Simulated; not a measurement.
Records of electronic-structure calculations.

## Simulated STM of Pd(110)-(2x1)-P, hollow site

The cell holds 11 atoms: 10 Pd and 1 P. Its edges and angles: a = 3.890 Å, b = 5.501 Å, c = 23.288 Å, α = 90.0°, β = 90.0°, γ = 90.0°. Vacuum lies along c.

```
Pd P
1.0
     3.89000    0.00000    0.00000
     0.00000    5.50129    0.00000
     0.00000    0.00000   23.28814
Pd P
10 1
Cartesian
  0.0000 0.0000 8.5000
  0.0000 2.7506 8.5000
  1.9450 1.3753 9.8753
  1.9450 4.1260 9.8753
  0.0000 -0.0240 11.2830
  0.0000 2.7747 11.2830
  1.9450 1.3753 12.5576
  1.9450 4.1260 12.8186
  0.0000 0.0236 14.2461
  0.0000 2.7270 14.2461
  1.9450 1.3753 14.7605
```

- method: plane-wave DFT, PBE-D3(BJ), built-in PAW; Tersoff-Hamann images (and 3 further levels or steps)
- program: unnamed code
- settings of one run: cutoff 420 eV, 16×12×1 k-mesh, Fermi-Dirac occupations, smearing width 0.05 eV, surface Pd(110)-(2x1)-P, hollow site, biases (-0.2, -0.7, -1.5, 0.2, 0.7, 1.5) V, heights (3.5) Å, PAW set soft 2
- cost: 6 runs, 7.5 min in all on 4 threads of Intel Xeon Platinum 8488C (Sapphire Rapids), shared host (the runs of this entry)
- notes: The program’s warnings: xc potential rough in thin density. The in-plane cell was held at the value typed in, not relaxed. Spin-orbit coupling is left out, which matters for the bands of elements this heavy.
- work function: 5.02 eV
- filled states, sample bias -0.2 V, setpoint the mean density at 3.5 Å: corrugation 0.30 Å, highest over P
- filled states, sample bias -0.7 V, setpoint the mean density at 3.5 Å: corrugation 0.44 Å, highest over P
- filled states, sample bias -1.5 V, setpoint the mean density at 3.5 Å: corrugation 0.35 Å, highest over P
- empty states, sample bias +0.2 V, setpoint the mean density at 3.5 Å: corrugation 0.19 Å, highest over P
- empty states, sample bias +0.7 V, setpoint the mean density at 3.5 Å: corrugation 0.24 Å, highest over P
- empty states, sample bias +1.5 V, setpoint the mean density at 3.5 Å: corrugation 0.47 Å, highest over P

The bright spots lie over P in the filled states and over P in the empty states, with corrugations from 0.19 to 0.47 Å. Between 3 and 5 Å the density falls as exp(−2κz) with κ from 1.14 to 1.32 Å⁻¹, so the current drops by a factor of 9.8 to 14 per ångström.

[Logs are printed without paths, hosts, clocks, repeated set-up lines and the standing remarks that a program may print on its own settings, such as how far it seeks lower states.]

[Hosts, paths, dates, database ids (printed as entryN), source tags and the programs' standing remarks are cut or masked in the printed files.]
